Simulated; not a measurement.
# Simulated STM of Rh(111)-(2x2)-C, fcc site, part 3 of 3

Wanted: filled- and empty-state images of Rh(111)-(2x2)-C, fcc site.

Plane-wave DFT, r2SCAN, built-in PAW (the session's first sound run).

So far, work function, upper face (eV): step 2 (relaxing the slab) 5.65; step 3 (band densities for the images) 5.66.

### 4. Varying the input

Level of this step: plane-wave DFT, r2SCAN, built-in PAW; Tersoff-Hamann images.

A run with a changed input: it repeats the earlier run that gave the images with kpoints.mp_grid.grid from [12, 12, 1] to [4, 4, 1]; its output block differs too.

input.yaml

```yaml
crystal:
  lattice:
    - [5.374011537, 0.0, 0.0]
    - [2.6870057685, 4.6540305113, 0.0]
    - [0.0, 0.0, 25.1742218217]
  atoms:
    - { symbol: Rh, position: [0.0, 0.0, 0.3376469811] }
    - { symbol: Rh, position: [0.0, 0.5, 0.3376469811] }
    - { symbol: Rh, position: [0.5, 0.0, 0.3376469811] }
    - { symbol: Rh, position: [0.5, 0.5, 0.3376469811] }
    - { symbol: Rh, position: [0.1666666667, 0.1666666667, 0.4247968854] }
    - { symbol: Rh, position: [0.1666666667, 0.6666666667, 0.4247968854] }
    - { symbol: Rh, position: [0.6666666667, 0.1666666667, 0.4247968854] }
    - { symbol: Rh, position: [0.6666666667, 0.6666666667, 0.4247968854] }
    - { symbol: Rh, position: [0.3338571638, 0.3338571638, 0.5103314878] }
    - { symbol: Rh, position: [0.3338571638, 0.8322856724, 0.5103314878] }
    - { symbol: Rh, position: [0.8322856724, 0.3338571638, 0.5103314878] }
    - { symbol: Rh, position: [0.8333333333, 0.8333333333, 0.5101967911] }
    - { symbol: Rh, position: [-0.0058698347, -0.0058698347, 0.6011440391] }
    - { symbol: Rh, position: [-0.0058698347, 0.5117396695, 0.6011440391] }
    - { symbol: Rh, position: [0.5117396695, -0.0058698347, 0.6011440391] }
    - { symbol: Rh, position: [0.5, 0.5, 0.595416483] }
    - { symbol: C, position: [0.1666666667, 0.1666666667, 0.6401862232] }
kpoints:
  mp_grid: { grid: [4, 4, 1] }
hamiltonian:
  xc: r2scan
scf:
  occupations: { method: fermi_dirac, width: 0.05 }
  convergence: { dr2_threshold: 1.0e-09 }
  n_extra_bands: 33
efield:
  axis: 3
  dipole_correction: true
  ramp_position: 0.97
  ramp_width: 0.06
output:
  band_densities: [{ e_range: [-0.5, 0] }, { e_range: [0, 0.5] }]
  write_potential: true
  write_density: true
  volumetric_format: npy
```

On the command line:

```bash
> dft run input.yaml --threads 4 --pin off --max-ram 12288MiB --backend cpu --events-out ev --progress --plain --runs-dir out
```

Numbers of over 12 decimals in the logs are rounded to 6 here.

What it wrote:

```text
[...]
Crystal: 17 atoms, lattice volume = 629.628 Å³
Basis set: ecut = 500 eV, 15931 PW (Γ), exchange–correlation on 160×160×768 points (64 copies of the dense FFT grid, shifted against one another)
Bands: 171, of which v1, the nominal top of the filled ones, is band 138 counted from 1 (137 counted from 0)
Symmetry: 6 space group operations
[...]
k-points: 4 of 16 (time reversal used)
[...]
SCF iter   1: F=—  HF=-102887.997943 eV  |F-HF|=—  |Δ(HF+E_count)|=         —  Δρ=1.03e-2  dr2=7.31e-1  dr2_τ=2.40e-1  ethr=1.77e-3  p=-0.038 e·Å  D=-1.10e-2 V/Å  ΔV_dip=0.28 eV  dr2_dipole=1.67e-1  V_vac-E_F(+/−)=5.51/5.24 eV  ⟨swp⟩=8.0  Hψ=2973  notcnv=0  defer=43
[...]
SCF iter  18: F=-102888.155163 eV  HF=-102888.155163 eV  |F-HF|=4.37e-11  |Δ(HF+E_count)|=  6.26e-10  Δρ=1.15e-7  dr2=2.44e-10  dr2_τ=6.43e-12  ethr=1.00e-12  p=-0.074 e·Å  D=-2.13e-2 V/Å  ΔV_dip=0.54 eV  dr2_dipole=2.12e-11  V_vac-E_F(+/−)=5.67/5.14 eV  ⟨swp⟩=4.8  Hψ=1811  notcnv=0
SCF 1 converged in 18 iterations: F = -102888.155163 eV  dr2 = 2.44e-10
[...]
SCF converged after 18 iterations
[...]
Free energy (F): -102888.155163 eV
[...]
Internal energy: -102887.937772 eV  (E = F + TS)
E sigma→0 (E₀):  -102888.046467 eV
Entropy (-TS):   -0.217392 eV (-12.788 meV/atom)
Fermi energy:    4.400813 eV
Dipole field:    D = -0.021262 V/Å  (p = -0.073981 e·Å, saw-weighted, corrected)
Work function:   Φ+ = 5.6730 eV   Φ− = 5.1378 eV
[...]
--- Band table (eV) ---
  k-point 0: bands = [... 134 lower, 4.7994, 4.7994, 4.9775, 5.0096, 5.0096, 5.1327, 5.1556, 5.1898, ... 29 higher]
  k-point 1: bands = [... 134 lower, 4.2912, 4.3605, 4.3804, 4.4551, 4.5123, 4.5649, 4.6721, 4.7902, ... 29 higher]
  k-point 2: bands = [... 134 lower, 3.5998, 3.6816, 3.7493, 3.8108, 4.0703, 4.2727, 4.2931, 4.4099, ... 29 higher]
  k-point 3: bands = [... 134 lower, 3.8710, 4.0452, 4.1788, 4.2756, 4.3250, 4.3755, 4.5308, 4.5875, ... 29 higher]
--- Band densities, each state counted as filled ---
  window                                       electrons  max residual (eV)  cut levels
  e_range: [-0.5, 0]                           11.500000             2.2e-6           0
  e_range: [0, 0.5]                            13.375000             6.9e-6           0
```

Run time: 31 s. Hardware: 4 threads of AMD EPYC 9R14 (Zen 4), shared host; peak memory 3.1 GiB.

| quantity | this run | earlier run | difference |
| --- | --- | --- | --- |
| work function, upper face (eV) | 5.673 | 5.662 | 0.011 |
| work function, lower face (eV) | 5.138 | 5.142 | -0.0043 |
| dipole along the normal (e·Å) | -0.07398 | -0.07185 | -0.0021 |
| decay constant at -0.5 V (Å⁻¹) | 1.372 | 1.376 | -0.0039 |
| corrugation at -0.5 V, setpoint from 3.5 Å (Å) | 0.2338 | 0.3000 | -0.066 |
| decay constant at +0.5 V (Å⁻¹) | 1.327 | 1.322 | 0.0052 |
| corrugation at +0.5 V, setpoint from 3.5 Å (Å) | 0.4773 | 0.4058 | 0.072 |

What moves beyond 0.01 in its unit (for the dipole 0.5 % and 5e-5 e·Å, for corrugations under 0.1 Å a tenth of their size): corrugation at +0.5 V, setpoint from 3.5 Å (+0.0716 Å), corrugation at -0.5 V, setpoint from 3.5 Å (-0.0662 Å), dipole along the normal (-0.00213 e·Å) and work function, upper face (+0.0111 eV).

The change shows in the results, which are not taken further.

### 5. Varying the input

This step: plane-wave DFT, r2SCAN, built-in PAW; Tersoff-Hamann images, but for the change named below.

Another changed input: it repeats the earlier run that gave the images with scf.occupations.method from fermi_dirac to gaussian, scf.occupations.width from 0.05 to 0.01 and hamiltonian.dispersion to d4; its output block differs too.

Changes to input.yaml since step 4:

```diff
@@ -24,7 +24,8 @@
 kpoints:
-  mp_grid: { grid: [4, 4, 1] }
+  mp_grid: { grid: [12, 12, 1] }
 hamiltonian:
   xc: r2scan
+  dispersion: d4
 scf:
-  occupations: { method: fermi_dirac, width: 0.05 }
+  occupations: { method: gaussian, width: 0.01 }
   convergence: { dr2_threshold: 1.0e-09 }
```

What it wrote:

```text
[...]
Crystal: 17 atoms, lattice volume = 629.628 Å³
Basis set: ecut = 500 eV, 15931 PW (Γ), exchange–correlation on 160×160×768 points (64 copies of the dense FFT grid, shifted against one another)
Bands: 171, of which v1, the nominal top of the filled ones, is band 138 counted from 1 (137 counted from 0)
Symmetry: 6 space group operations
[...]
k-points: 19 of 144 (time reversal used)
[...]
SCF iter   1: F=—  HF=-102891.495034 eV  |F-HF|=—  |Δ(HF+E_count)|=         —  Δρ=9.78e-3  dr2=7.61e-1  dr2_τ=2.36e-1  ethr=1.77e-3  p=-0.038 e·Å  D=-1.10e-2 V/Å  ΔV_dip=0.28 eV  dr2_dipole=2.00e-1  V_vac-E_F(+/−)=5.51/5.24 eV  ⟨swp⟩=8.4  Hψ=13736  notcnv=0  defer=280
[...]
SCF iter  18: F=-102891.652839 eV  HF=-102891.652839 eV  |F-HF|=3.93e-10  |Δ(HF+E_count)|=  3.64e-10  Δρ=2.24e-7  dr2=7.66e-10  dr2_τ=2.55e-11  ethr=1.00e-12  p=-0.074 e·Å  D=-2.13e-2 V/Å  ΔV_dip=0.54 eV  dr2_dipole=3.88e-11  V_vac-E_F(+/−)=5.66/5.13 eV  ⟨swp⟩=5.4  Hψ=8610  notcnv=0
SCF 1 converged in 18 iterations: F = -102891.652839 eV  dr2 = 7.66e-10
[...]
SCF converged after 18 iterations
[...]
Free energy (F): -102891.652839 eV
[...]
Internal energy: -102891.651789 eV  (E = F + TS)
E sigma→0 (E₀):  -102891.652314 eV
Entropy (-TS):   -0.001050 eV (-0.062 meV/atom)
Fermi energy:    4.408234 eV
Dipole field:    D = -0.021269 V/Å  (p = -0.074007 e·Å, saw-weighted, corrected)
Work function:   Φ+ = 5.6634 eV   Φ− = 5.1279 eV
[...]
--- Band table (eV; the first three rows and the last of 19) ---
  k-point 0: bands = [... 134 lower, 4.8059, 4.8059, 4.9760, 5.0069, 5.0069, 5.1395, 5.1536, 5.2004, ... 29 higher]
  k-point 1: bands = [... 134 lower, 4.6730, 4.7919, 4.8188, 4.8560, 4.9328, 5.0592, 5.0799, 5.1332, ... 29 higher]
  k-point 2: bands = [... 134 lower, 4.5382, 4.5965, 4.7075, 4.7125, 4.7869, 4.7950, 4.8176, 4.9659, ... 29 higher]
  k-point 18: bands = [... 134 lower, 3.9730, 4.0032, 4.1844, 4.2328, 4.4037, 4.4098, 4.4851, 4.5330, ... 29 higher]
--- Band densities, each state counted as filled ---
  window                                       electrons  max residual (eV)  cut levels
  e_range: [-0.5, 0]                           10.777778             2.0e-6           0
  e_range: [0, 0.5]                            13.958333             5.0e-4           0
```

Elapsed: 2 min, on 4 threads; peak memory 5.2 GiB.

Numbers from this step:

```
energy at zero smearing        : -102891.6523 eV
work function, upper face      : 5.663 eV
work function, lower face      : 5.128 eV
dipole along the normal        : -0.07401 e·Å
decay constant at -0.5 V       : 1.378 Å⁻¹
decay constant at +0.5 V       : 1.321 Å⁻¹
step between the vacuum levels : 0.5354 eV
```

Tip height over the top atom over a1 and a2. Constant current at the density 2.277e-06 e/Å^3, sample bias -0.5 V.

Ten even steps from '_' (3.39 Å) to '@' (3.69 Å):
```
--==++****####****++==--::..________..::
::----==++++++++++==----::..__________..
....::----========----::....____________
____....::::::--::::::....______________
______........::::........______________
____________..........__________________
..______________....______________......
::......______________________......::::
----::....____________________....::----
====----::....______________....::----==
++++++==--::......________......::--==++
********++==::::....______....::::==++**
########**++==--::..________..::--==++**
%%%%%%%%%%##++==::....______....::==++##
%%@@@@@@@@%%##++==::..________..::==++##
%%@@@@@@@@@@%%**++--::..______..::--++**
##%%@@@@@@@@%%##**==--....____....--==**
**##%%@@@@@@%%##**++--::..______..::--++
++**##%%@@@@%%##**++==--..________..--==
==++**##%%%%%%##**++==--::..______..::--
```
Columns: a1 from 0 to 0.95; rows upwards: a2 from 0 to 0.95.

Tip height over the top atom over a1 and a2. Constant current at the density 3.095e-06 e/Å^3, sample bias +0.5 V.

Ten even steps from '0' (3.33 Å) to '9' (3.73 Å):
```
45667777665433222233
34455565554433222223
23334444443332222222
22222333332222222222
22111111111111222222
22111100000111122222
22110000000000112233
33211000000000112333
44321100000000112344
55432100000000012345
66654310000000013456
77765431000000013456
78877543100000013457
88988764310000013467
89999875431100113457
89999987542110112457
78999987653211112356
78999998764321112346
67889988765432222345
56778887765432222234
```
Columns: a1 from 0 to 0.95; rows upwards: a2 from 0 to 0.95.

| quantity | this run | earlier run | difference |
| --- | --- | --- | --- |
| work function, upper face (eV) | 5.663 | 5.662 | 0.0014 |
| work function, lower face (eV) | 5.128 | 5.142 | -0.014 |
| dipole along the normal (e·Å) | -0.07401 | -0.07185 | -0.0022 |
| decay constant at -0.5 V (Å⁻¹) | 1.378 | 1.376 | 0.0020 |
| corrugation at -0.5 V, setpoint from 3.5 Å (Å) | 0.2999 | 0.3000 | -9.8e-5 |
| decay constant at +0.5 V (Å⁻¹) | 1.321 | 1.322 | -5.6e-4 |
| corrugation at +0.5 V, setpoint from 3.5 Å (Å) | 0.4041 | 0.4058 | -0.0017 |

What moves beyond 0.01 in its unit (for the dipole 0.5 % and 5e-5 e·Å, for corrugations under 0.1 Å a tenth of their size): dipole along the normal (-0.00216 e·Å) and work function, lower face (-0.0142 eV).

### 6. Summary of results

```
work function                                                         : 5.66 eV
filled states, sample bias -0.1 V, setpoint the mean density at 3.5 Å : corrugation 0.17 Å, highest over C
filled states, sample bias -0.5 V, setpoint the mean density at 3.5 Å : corrugation 0.30 Å, highest over C
filled states, sample bias -1 V, setpoint the mean density at 3.5 Å   : corrugation 0.36 Å, highest over C
empty states, sample bias +0.1 V, setpoint the mean density at 3.5 Å  : corrugation 0.088 Å, highest over Rh
empty states, sample bias +0.5 V, setpoint the mean density at 3.5 Å  : corrugation 0.41 Å, highest over C
empty states, sample bias +1 V, setpoint the mean density at 3.5 Å    : corrugation 0.50 Å, highest over C
```

The bright spots lie over C in the filled states and over Rh or, by bias and height, over C in the empty states, with corrugations from 0.088 to 0.50 Å. Between 3 and 5 Å the density falls as exp(−2κz) with κ from 1.31 to 1.40 Å⁻¹, so the current drops by a factor of 14 to 16 per ångström. Windows of 0.1 eV or less hold few states of the mesh, so their images are sensitive to sampling. The Tersoff-Hamann model takes an s-wave tip and leaves out forces between tip and sample. The in-plane cell was held at the value typed in, not relaxed. Spin-orbit coupling is left out, which matters for the bands of elements this heavy.

[Logs are printed without paths, hosts, clocks, repeated set-up lines and the standing remarks that a program may print on its own settings, such as how far it seeks lower states.]

[Hosts, paths, dates, database ids (printed as entryN), source tags and the programs' standing remarks are cut or masked in the printed files.]
